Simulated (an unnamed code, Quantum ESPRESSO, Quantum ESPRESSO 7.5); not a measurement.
# 1T-ZrSSe, 1 layer against a metal electrode

Aim: potential against charge for 1T-ZrSSe, 1 layer facing a metal electrode, and the capacitance that follows.

Program: Quantum ESPRESSO 7.5. Level of theory: plane-wave DFT, PBE, GBRV ultrasoft pseudopotentials (geometry by the unnamed code with PAW datasets; geometry under PBE). Results are calculated unless marked as measured.

### Step 1. Set-up

The cell holds 3 atoms: 1 Se, 1 Zr and 1 S. Cell: a = 3.740 Å, b = 3.740 Å, c = 19.302 Å, α = 90.0°, β = 90.0°, γ = 120.0°. It derives from ZrSSe. Vacuum lies along c.

This sheet is a model structure: its symmetry is held, and its stability is not tested here.

### Step 2. Relaxation with the unnamed code

A relaxation in the unnamed code fixes the structure of this slab for the runs on it.

Input file input.yaml:

```yaml
crystal:
  lattice:
    - [3.74, 0.0, 0.0]
    - [-1.87, 3.2389350102, 0.0]
    - [0.0, 0.0, 19.30225778]
  atoms:
    - { symbol: Se, position: [0.6666666667, 0.3333333333, 0.4144592872] }
    - { symbol: Zr, position: [0.0, 0.0, 0.5064009006] }
    - { symbol: S, position: [0.3333333333, 0.6666666667, 0.5855407128] }
kpoints:
  mp_grid: { grid: [12, 12, 1] }
hamiltonian:
  xc: pbe
scf:
  occupations: { method: fermi_dirac, width: 0.05 }
  convergence: { dr2_threshold: 1.0e-08 }
efield:
  axis: 3
  dipole_correction: true
  ramp_position: 0.97
  ramp_width: 0.04
relax:
  f_tol: 0.01
  cell: { fix: [c, alpha, beta] }
output:
  write_potential: true
  write_density: true
  volumetric_format: npy
```

Launch:

```bash
> dft run input.yaml --threads 4 --pin off --max-ram 8192MiB --backend cpu --events-out ev --progress --plain --runs-dir out
```

Numbers of over 12 decimals in the logs are rounded to 6 here.

Output:

```text
Warning: relax.cell: scf.convergence.dr2_threshold = 1e-8 eV is looser than the 3e-10 eV advised for a relaxation that steers and ends on the stress (1e-10 eV for each atom of the cell: 3). What an SCF threshold leaves in a stress goes as its square root, and in the free energy as the threshold itself, and one threshold admits the most on a small cell: [figures from the program's tests cut] Set scf.convergence.dr2_threshold to 3e-10 eV or tighter. The threshold is an SCF's pass mark: one that does not reach it within its budget of iterations ends unconverged, or closes short of it on a stop that the run arms, and scf.convergence.dr2_threshold's page says what that costs each kind of run
Engine: dft, aarch64-unknown-linux-gnu
Pseudopotentials: kind: paw
Pseudopotential: Se, paw, valence charge 16, recommended cutoff 420 eV (normal), Se.paw
Pseudopotential: Zr, paw, valence charge 12, recommended cutoff 420 eV (normal), Zr.paw
Pseudopotential: S, paw, valence charge 6, recommended cutoff 420 eV (normal), S.paw
Functional definition: PBE
  parameter kappa = 0.804
  parameter beta = 0.066725
  exchange = pbe_x(kappa = kappa, mu = beta*pi^2/3)
  correlation = pbe_c(beta = beta)
Crystal: 3 atoms, lattice volume = 233.820 Å³
Basis set: ecut = 420 eV, 4613 PW (Γ), exchange–correlation on 50×50×270 points (8 copies of the dense FFT grid, shifted against one another)
Bands: 21, of which v1, the nominal top of the filled ones, is band 17 counted from 1 (16 counted from 0)
Symmetry: 6 space group operations
Space group: P3m1 (ITA 156), of the structure as read, at distance tolerance 6.2e-5 Å
k-points: 19 of 144 (time reversal used)
Non-local potential: Se, projectors of the file, l = 0: 2, l = 1: 2, l = 2: 3, l = 3: 1
Non-local potential: Zr, projectors of the file, l = 0: 3, l = 1: 2, l = 2: 2, l = 3: 2
Non-local potential: S, projectors of the file, l = 0: 2, l = 1: 2, l = 2: 2
PAW form: soft (Blöchl's): semilocal exchange-correlation on the pseudo side does not see the compensation charge
PAW one-centre angular grid: Se, 590 points (default); XC on 64 Gauss nodes
PAW one-centre angular grid: Zr, 590 points (default); XC on 64 Gauss nodes
PAW one-centre angular grid: S, 110 points (default); XC on 64 Gauss nodes
Initial density: superposition of atomic densities (neutral atoms: chi_scale 0, normalization atom), corrected by the library's trained network
Initial wavefunctions: pseudopotential atomic-orbital guess
Functional: x = pbe(κ = 0.804, μ = 0.219515), c = pbe(β = 0.066725)
SCF iter   1: F=—  HF=-10559.178547 eV  |F-HF|=—  |Δ(HF+E_count)|=         —  Δρ=1.28e-3  dr2=3.18e-2  ethr=1.77e-3  p=-0.018 e·Å  D=-1.36e-2 V/Å  ΔV_dip=0.26 eV  dr2_dipole=8.04e-3  V_vac-E_F(+/−)=5.63/5.37 eV  ⟨swp⟩=7.2  Hψ=1985  notcnv=0
efield: sawtooth ramp at fractional position 0.9700 (set: `efield.ramp_position`, or a place that a band, a saddle search or an elastic batch's reference lends), width 0.0400; the density the first Hamiltonian is built on has a dipole p = -0.018 e·Å; the dipole correction subtracts the counter field D = -1.36e-2 V/Å, which shifts the + side's vacuum level by +0.26 eV against the − side's; the planar-averaged density in the ramp window peaks in size at 2.7e-5 e/Å³
preconditioner: auto → Resta (q_TF=auto, 1.978 Å⁻¹)  ε∞=2.8  [insulator: Δε(μ)=0.385 eV  Ē_g=7.172 eV  σ=0.050 eV  W_gap=0.95  n_scr=30 (ndim 8)  ℏωp=9.7 eV  f_vac=0.652  D(μ)=0.04/eV (n_scr^D=0)  ε∞_Penn≈2.8  vacuum switching on, ρ_ref=3.7e-3 e/Å³]
SCF iter   2: F=—  HF=-10559.179760 eV  |F-HF|=—  |Δ(HF+E_count)|=   1.21e-3  Δρ=1.61e-3  dr2=3.90e-2  ethr=9.35e-5  p=0.008 e·Å  D=6.10e-3 V/Å  ΔV_dip=-0.12 eV  dr2_dipole=1.09e-2  V_vac-E_F(+/−)=5.48/5.60 eV  ⟨swp⟩=2.7  Hψ=749  notcnv=0
SCF iter   3: F=—  HF=-10559.175337 eV  |F-HF|=—  |Δ(HF+E_count)|=   4.42e-3  Δρ=3.53e-4  dr2=5.12e-4  ethr=9.35e-5  p=-0.007 e·Å  D=-5.39e-3 V/Å  ΔV_dip=0.10 eV  dr2_dipole=2.74e-5  V_vac-E_F(+/−)=5.60/5.49 eV  ⟨swp⟩=2.0  Hψ=534  notcnv=0
SCF iter   4: F=—  HF=-10559.175982 eV  |F-HF|=—  |Δ(HF+E_count)|=   6.45e-4  Δρ=1.86e-4  dr2=2.25e-4  ethr=1.51e-6  p=-0.007 e·Å  D=-5.31e-3 V/Å  ΔV_dip=0.10 eV  dr2_dipole=2.77e-7  V_vac-E_F(+/−)=5.63/5.53 eV  ⟨swp⟩=2.2  Hψ=581  notcnv=0
SCF iter   5: F=—  HF=-10559.176031 eV  |F-HF|=—  |Δ(HF+E_count)|=   4.96e-5  Δρ=5.57e-5  dr2=1.74e-5  ethr=6.63e-7  p=-0.007 e·Å  D=-5.22e-3 V/Å  ΔV_dip=0.10 eV  dr2_dipole=5.87e-8  V_vac-E_F(+/−)=5.64/5.53 eV  ⟨swp⟩=2.0  Hψ=514  notcnv=0
SCF iter   6: F=—  HF=-10559.176055 eV  |F-HF|=—  |Δ(HF+E_count)|=   2.41e-5  Δρ=1.99e-5  dr2=1.68e-6  ethr=5.12e-8  p=-0.007 e·Å  D=-5.27e-3 V/Å  ΔV_dip=0.10 eV  dr2_dipole=3.03e-8  V_vac-E_F(+/−)=5.64/5.54 eV  ⟨swp⟩=2.0  Hψ=508  notcnv=0
SCF iter   7: F=—  HF=-10559.176101 eV  |F-HF|=—  |Δ(HF+E_count)|=   4.62e-5  Δρ=4.19e-6  dr2=6.06e-8  ethr=4.95e-9  p=-0.007 e·Å  D=-5.30e-3 V/Å  ΔV_dip=0.10 eV  dr2_dipole=1.24e-10  V_vac-E_F(+/−)=5.65/5.54 eV  ⟨swp⟩=2.0  Hψ=541  notcnv=0
SCF iter   8: F=-10559.176102 eV  HF=-10559.176102 eV  |F-HF|=3.95e-9  |Δ(HF+E_count)|=   1.60e-7  Δρ=8.93e-7  dr2=2.96e-9  ethr=2.94e-11  p=-0.007 e·Å  D=-5.30e-3 V/Å  ΔV_dip=0.10 eV  dr2_dipole=3.72e-10  V_vac-E_F(+/−)=5.65/5.55 eV  ⟨swp⟩=9.3  Hψ=2634  notcnv=0
SCF 1 converged in 8 iterations: F = -10559.176102 eV  dr2 = 2.96e-9
  greatest PAW one-centre occupation: 1.000 electrons in one spin orbital (limit 2), on the Se atom at site 0 (counted from 0), in its partial waves of l = 2
relax step   1: F+E_penalty+E_count = -10559.17610164 eV  Δ(F+E_penalty+E_count) = +0.000e0 eV  max|allowed force component| = 1.317e0 eV/Å  Δτ_max = 0.0000 Å  P = -1.885 GPa  Ω = 233.820 Å³  fix = [c, alpha, beta]  reactions: c -2.953 GPa  (8 SCF iters, accepted)
Crystal: 3 atoms, lattice volume = 232.484 Å³
Basis set: ecut = 420 eV, 4601 PW (Γ), exchange–correlation on 50×50×270 points (8 copies of the dense FFT grid, shifted against one another)
Initial density: handed on by an earlier stage of this run
Initial wavefunctions: those handed on with the density
iter 1 solved again at ethr=7.79e-4 eV; its pass at ethr=3.10e-3 eV (dr2=2.65e-1 eV) is discarded
SCF iter   1: F=—  HF=-10559.376801 eV  |F-HF|=—  |Δ(HF+E_count)|=         —  Δρ=5.82e-3  dr2=2.89e-1  ethr=7.79e-4  p=-0.007 e·Å  D=-5.32e-3 V/Å  ΔV_dip=0.10 eV  dr2_dipole=4.80e-4  V_vac-E_F(+/−)=5.75/5.64 eV  ⟨swp⟩=1.1  Hψ=2481  notcnv=0
[...]
SCF iter   6: F=—  HF=-10559.359544 eV  |F-HF|=—  |Δ(HF+E_count)|=   1.88e-5  Δρ=2.53e-5  dr2=1.81e-6  ethr=6.02e-8  p=0.003 e·Å  D=2.04e-3 V/Å  ΔV_dip=-0.04 eV  dr2_dipole=1.10e-7  V_vac-E_F(+/−)=5.52/5.56 eV  ⟨swp⟩=2.0  Hψ=550  notcnv=0
SCF iter   7: F=—  HF=-10559.359590 eV  |F-HF|=—  |Δ(HF+E_count)|=   4.64e-5  Δρ=5.51e-6  dr2=1.86e-7  ethr=5.32e-9  p=0.003 e·Å  D=1.94e-3 V/Å  ΔV_dip=-0.04 eV  dr2_dipole=1.97e-9  V_vac-E_F(+/−)=5.52/5.55 eV  ⟨swp⟩=2.2  Hψ=562  notcnv=0
SCF iter   8: F=—  HF=-10559.359590 eV  |F-HF|=—  |Δ(HF+E_count)|=   8.89e-8  Δρ=1.94e-6  dr2=1.72e-8  ethr=5.47e-10  p=0.003 e·Å  D=1.94e-3 V/Å  ΔV_dip=-0.04 eV  dr2_dipole=2.40e-10  V_vac-E_F(+/−)=5.52/5.55 eV  ⟨swp⟩=2.3  Hψ=599  notcnv=0
SCF iter   9: F=-10559.359590 eV  HF=-10559.359590 eV  |F-HF|=1.22e-10  |Δ(HF+E_count)|=   2.26e-8  Δρ=4.66e-7  dr2=1.35e-9  ethr=2.94e-11  p=0.003 e·Å  D=1.93e-3 V/Å  ΔV_dip=-0.04 eV  dr2_dipole=9.68e-11  V_vac-E_F(+/−)=5.52/5.55 eV  ⟨swp⟩=9.1  Hψ=2496  notcnv=0
SCF 3 converged in 9 iterations: F = -10559.359590 eV  dr2 = 1.35e-9
relax step   3: F+E_penalty+E_count = -10559.35959012 eV  Δ(F+E_penalty+E_count) = -4.150e-2 eV  max|allowed force component| = 6.170e-2 eV/Å  Δτ_max = 0.0610 Å  P = -0.117 GPa  Ω = 234.520 Å³  energy of the carried Pulay correction = -1.815e-5 eV  fix = [c, alpha, beta]  reactions: c -0.114 GPa  (9 SCF iters, accepted)
[...]
relax step   4: F+E_penalty+E_count = -10559.36000205 eV  Δ(F+E_penalty+E_count) = -4.119e-4 eV  max|allowed force component| = 3.259e-3 eV/Å  Δτ_max = 0.0036 Å  P = -0.009 GPa  Ω = 234.030 Å³  energy of the carried Pulay correction = -5.443e-6 eV  fix = [c, alpha, beta]  reactions: c -0.006 GPa  (6 SCF iters, accepted)
Basis set: ecut = 420 eV, 4613 PW (Γ), exchange–correlation on 54×54×270 points (8 copies of the dense FFT grid, shifted against one another)
Initial wavefunctions: pseudopotential atomic-orbital guess (no wavefunctions were taken with the density)
iter 1 solved again at ethr=6.08e-8 eV; its pass at ethr=3.10e-3 eV (dr2=2.07e-5 eV) is discarded
SCF iter   1: F=—  HF=-10559.359535 eV  |F-HF|=—  |Δ(HF+E_count)|=         —  Δρ=3.28e-5  dr2=6.06e-8  ethr=6.08e-8  p=0.003 e·Å  D=2.32e-3 V/Å  ΔV_dip=-0.04 eV  dr2_dipole=3.13e-10  V_vac-E_F(+/−)=5.50/5.55 eV  ⟨swp⟩=4.8  Hψ=3435  notcnv=0
efield: sawtooth ramp at fractional position 0.9700 (set: `efield.ramp_position`, or a place that a band, a saddle search or an elastic batch's reference lends), width 0.0400; the density the first Hamiltonian is built on has a dipole p = 0.003 e·Å; the dipole correction subtracts the counter field D = 2.32e-3 V/Å, which shifts the + side's vacuum level by -0.04 eV against the − side's; the planar-averaged density in the ramp window peaks in size at 7.2e-6 e/Å³
preconditioner: auto → Resta (q_TF=auto, 1.978 Å⁻¹)  ε∞=2.7  [insulator: Δε(μ)=0.737 eV  Ē_g=7.510 eV  σ=0.050 eV  W_gap=1.00  n_scr=30 (ndim 8)  ℏωp=9.7 eV  f_vac=0.665  D(μ)=0.00/eV (n_scr^D=0)  ε∞_Penn≈2.7  vacuum switching on, ρ_ref=4.1e-3 e/Å³]
SCF iter   2: F=—  HF=-10559.359838 eV  |F-HF|=—  |Δ(HF+E_count)|=   3.03e-4  Δρ=1.64e-5  dr2=1.59e-8  ethr=1.78e-10  p=0.003 e·Å  D=2.33e-3 V/Å  ΔV_dip=-0.04 eV  dr2_dipole=1.52e-11  V_vac-E_F(+/−)=5.50/5.55 eV  ⟨swp⟩=3.2  Hψ=762  notcnv=0
SCF iter   3: F=—  HF=-10559.360006 eV  |F-HF|=—  |Δ(HF+E_count)|=   1.68e-4  Δρ=8.16e-7  dr2=2.69e-9  ethr=2.94e-11  p=0.003 e·Å  D=2.33e-3 V/Å  ΔV_dip=-0.04 eV  dr2_dipole=1.02e-11  V_vac-E_F(+/−)=5.50/5.55 eV  ⟨swp⟩=13.6  Hψ=3100  notcnv=0
SCF iter   4: F=-10559.360007 eV  HF=-10559.360007 eV  |F-HF|=9.75e-10  |Δ(HF+E_count)|=   4.69e-7  Δρ=1.75e-7  dr2=2.89e-10  ethr=7.92e-12  p=0.003 e·Å  D=2.33e-3 V/Å  ΔV_dip=-0.04 eV  dr2_dipole=1.14e-13  V_vac-E_F(+/−)=5.50/5.55 eV  ⟨swp⟩=6.0  Hψ=2310  notcnv=0
SCF 5 converged in 4 iterations: F = -10559.360007 eV  dr2 = 2.89e-10
relax step   5: F+E_penalty+E_count = -10559.36000676 eV  Δ(F+E_penalty+E_count) = -4.717e-6 eV  max|allowed force component| = 3.263e-3 eV/Å  Δτ_max = 0.0000 Å  P = -0.008 GPa  Ω = 234.030 Å³  fix = [c, alpha, beta]  reactions: c -0.005 GPa  stress off target by 9.99e-3 GPa on what of the cell is left free  SCF on the basis re-selected at this cell (its energy is not comparable with the rows above)  (4 SCF iters)
basis re-selected at this cell: Δ(F+E_penalty+E_count) = -4.717e-6 eV, ΔP = +0.001 GPa vs the last step (what re-selecting the basis moved, of the pressure what is left beyond the Pulay correction that the steps carried, after the strain that the cell walked since its last selection, with what the two solves' SCF thresholds leave and, on support functions, any second-order correction that the steps lacked; it is no measure of the basis error at this ecutwfc). The dense FFT grid was sized anew with the basis: this SCF ran on 27×27×135 points, the steps before it on 25×25×135, so part of this shift can come from that change (see relax.cell in the input reference). [rest of the remark cut]
SCF converged after 4 iterations
Free energy (F): -10559.360007 eV
Harris-Foulkes:  -10559.360007 eV  (|F-HF|=9.75e-10)
Internal energy: -10559.359980 eV  (E = F + TS)
E sigma→0 (E₀):  -10559.359994 eV
Entropy (-TS):   -0.000027 eV (-0.009 meV/atom)
Fermi energy:    -1.225477 eV
Dipole field:    D = 0.002331 V/Å  (p = 0.003015 e·Å, saw-weighted, corrected)
Work function:   Φ+ = 5.5043 eV   Φ− = 5.5493 eV
Levels:          The Fermi level and band energies are counted from a zero that moves with the ramp; work functions are not
--- Per-component energies (eV) ---
  E_band       = -857.794554
  E_kinetic    = 557.361379
  E_local      = -19983.579671  (includes V_loc(G=0)·N_el)
  E_nonlocal   = -489.744182
  E_hartree    = 9650.045290
  E_xc         = -363.544906
  E_vxc        = -377.119288  (∫ρ·V_xc dr)
  E_paw        = -5464.566007  (= ΣΔE_a)
  E_vpaw       = 135.178296  (= ΣTr[D̂ρ^β])
  E_aug_tail   = -0.000570  (compensation charges beyond the density's cutoff)
  E_efield     = 0.000004  (sawtooth field / dipole correction)
  E_vefield    = 0.016530  (∫n·V_field dr)
  E_ewald      = 5534.668683
  E_smearing   = -0.000027  (= −TS)
  E_closure    = -0.000000  (closes the sum)
  Σ components = -10559.360007   (vs F -10559.360007, Δ=0.00e0)
--- Forces (eV/Å), atoms counted from 1 ---
  atom   1  Se     0.00000000    -0.00000000     0.00198492
  atom   2  Zr    -0.00000000     0.00000000     0.00127826
  atom   3  S      0.00000000     0.00000000    -0.00326267
  max |Σ_I F_I| component: 5.18e-7 eV/Å
--- Stress (GPa, compression-positive) ---
       -0.009994       0.000000      -0.000000
        0.000000      -0.009994       0.000000
       -0.000000       0.000000      -0.005389
  P = ⅓ Tr σ = -0.0085 GPa (-0.085 kbar)
--- Band table (eV; the first three rows and the last of 19) ---
  k-point 0: bands = [... 13 lower, -4.4024, -2.6787, -1.5679, -1.5679, -0.3045, -0.3045, 0.4959, 3.1562]
  k-point 1: bands = [... 13 lower, -4.3675, -2.5405, -2.0754, -1.7969, -0.2267, -0.0396, 0.6291, 2.7494]
  k-point 2: bands = [... 13 lower, -4.2841, -3.0928, -2.2610, -2.1753, -0.3039, 0.4282, 0.8959, 2.3466]
  k-point 18: bands = [... 13 lower, -4.8499, -3.7260, -3.5228, -3.4567, 0.4060, 0.9183, 1.1957, 2.9931]
--- Relaxed structure (4 steps of the walk, 4 accepted, 1 SCFs on fresh bases) ---
  F+E_penalty+E_count = -10559.36000676 eV   max|allowed force component| = 3.263e-3 eV/Å   (the final SCF, on the basis selected at the relaxed cell)
  cell:  # Å, volume = 234.0299 Å³
    - [3.741677, 0.0, 0]
    - [-1.870838, 3.240387, 0]
    - [0, 0, 19.30225778]
  atoms:
    - { symbol: Se, position: [0.666667, 0.333333, 0.421557] }
    - { symbol: Zr, position: [0, 0, 0.506466] }
    - { symbol: S, position: [0.333333, 0.666667, 0.578377] }
```

It took 12 s on 4 threads of Arm Neoverse V1, shared host; peak memory 0.56 GiB; 45 s of CPU time.

The steps of the relaxation:

| step | energy less that of the first step (eV) | largest force component (eV/Å) | pressure (GPa) | volume (Å³) |
| --- | --- | --- | --- | --- |
| 1 | 0.0000 | 1.3172 | -1.89 | 233.82 |
| 2 | -0.1420 | 0.6964 | 1.10 | 232.48 |
| 3 | -0.1835 | 0.0617 | -0.12 | 234.52 |
| 4 | -0.1839 | 0.0033 | -0.01 | 234.03 |
| 5* | -0.1839 | 0.0033 | -0.01 | 234.03 |

Relaxation steps marked * repeat the geometry before them on a plane-wave basis chosen anew for their cell, so energy and pressure can jump there.

| cell as run | before | after | change |
| --- | --- | --- | --- |
| a (Å) | 3.740 | 3.742 | +0.0 % |
| b (Å) | 3.740 | 3.742 | +0.0 % |

The atoms that moved most (Å, along periodic axes as changes of fractional coordinates times the final cell, across vacuum about the mean position):

```csv
atom,dx,dy,dz,length
S3,0.000,0.000,-0.138,0.138
Se1,0.000,0.000,0.137,0.137
```

The relaxed structure:

```cif
data_structure
_symmetry_space_group_name_H-M 'P 1'
_symmetry_Int_Tables_number 1
_cell_length_a 3.7417
_cell_length_b 3.7417
_cell_length_c 19.3023
_cell_angle_alpha 90.000
_cell_angle_beta 90.000
_cell_angle_gamma 120.000
_cell_volume 234.03
loop_
_atom_site_label
_atom_site_type_symbol
_atom_site_fract_x
_atom_site_fract_y
_atom_site_fract_z
_atom_site_occupancy
Se1 Se 0.66667 0.33333 0.42156 1
Zr2 Zr 0.00000 0.00000 0.50647 1
S3 S 0.33333 0.66667 0.57838 1
```

This step gave:

- free energy: -10559.3600 eV
- Fermi energy: -1.225 eV
- gap by band count: 0.7373 eV
- symmetry operations: 6
- dipole along the normal: 0.003015 e·Å
- vacuum level at the upper face over a Fermi level inside the gap: 5.504 eV
- vacuum level at the lower face over a Fermi level inside the gap: 5.549 eV

[end of part 1 of 4]

[Logs are printed without paths, hosts, clocks, repeated set-up lines and the standing remarks that a program may print on its own settings, such as how far it seeks lower states.]

[Hosts, paths, dates, database ids (printed as entryN), source tags and the programs' standing remarks are cut or masked in the printed files.]

[Maps of the electrostatic potential energy from the unnamed code leave out the sawtooth potential of an applied field or a dipole correction, so their vacuum need not be flat; planar profiles and work functions include it.]
